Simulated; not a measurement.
Records of electronic-structure calculations.

KMgCO3F (built on the sites of a database entry of KCdCO3F): relaxing the cell for a phonon run. It takes space group P-6m2 (No. 187, hexagonal). The conventional cell has a = 4.985 Å, b = 4.985 Å, c = 4.026 Å, α = 90.00°, β = 90.00°, γ = 120.00°. K has 6 O at 2.57 Å and 3 F at 2.88 Å nearest. Mg has 2 F at 2.01 Å and 6 O at 2.50 Å nearest. Nearest to C lie 3 O at 1.28 Å. O has 1 C at 1.28 Å and 2 Mg at 2.50 Å and 2 K at 2.57 Å nearest. Nearest to F lie 2 Mg at 2.01 Å and 3 K at 2.88 Å. Farther neighbours and most contacts between anions are not listed. The calculation used DFT PBEsol, scalar-relativistic, plane waves, norm-conserving pseudopotentials, with cutoff 1142.88 eV, 6×6×8 k-mesh, fixed occupations in one of its runs. The space group after relaxation (within 0.01 Å) is P-6m2 and the lattice constant a is 4.985 Å. The lattice constant b is 4.985 Å and the lattice constant c is 4.026 Å. The volume per atom is 12.4 Å³ and the gap on the k-mesh is 3.67 eV. It took 4 runs, 56 s in all on 8 threads of Arm Neoverse V2, shared host (the runs of this entry). The largest force component left is 0.66 meV/Å and the pressure is 0.004 GPa, within the tolerances set. The cell now holds 12.38 Å³/atom. The relaxation keeps the symmetry of its start, so it says nothing on stability against lower symmetry. The structure was built from a prototype and need not be the compound's stable phase. The starting cell was built on a prototype and not taken from a measurement, so the phase need not exist.

```xyz
7
Lattice="4.9848 0.0000 0.0000 -2.4924 4.3170 0.0000 0.0000 0.0000 4.0264" Properties=species:S:1:pos:R:3 pbc="T T T"
K     0.0000    0.0000    0.0000
Mg    2.4924    1.4390    2.0132
C     0.0000    2.8780    2.0132
O     0.0000    1.5963    2.0132
O    -1.1100    3.5189    2.0132
O     1.1100    3.5189    2.0132
F     2.4924    1.4390    0.0000
```

[Logs are printed without paths, hosts, clocks, repeated set-up lines and the standing remarks that a program may print on its own settings, such as how far it seeks lower states.]

[Hosts, paths, dates, database ids (printed as entryN), source tags and the programs' standing remarks are cut or masked in the printed files.]
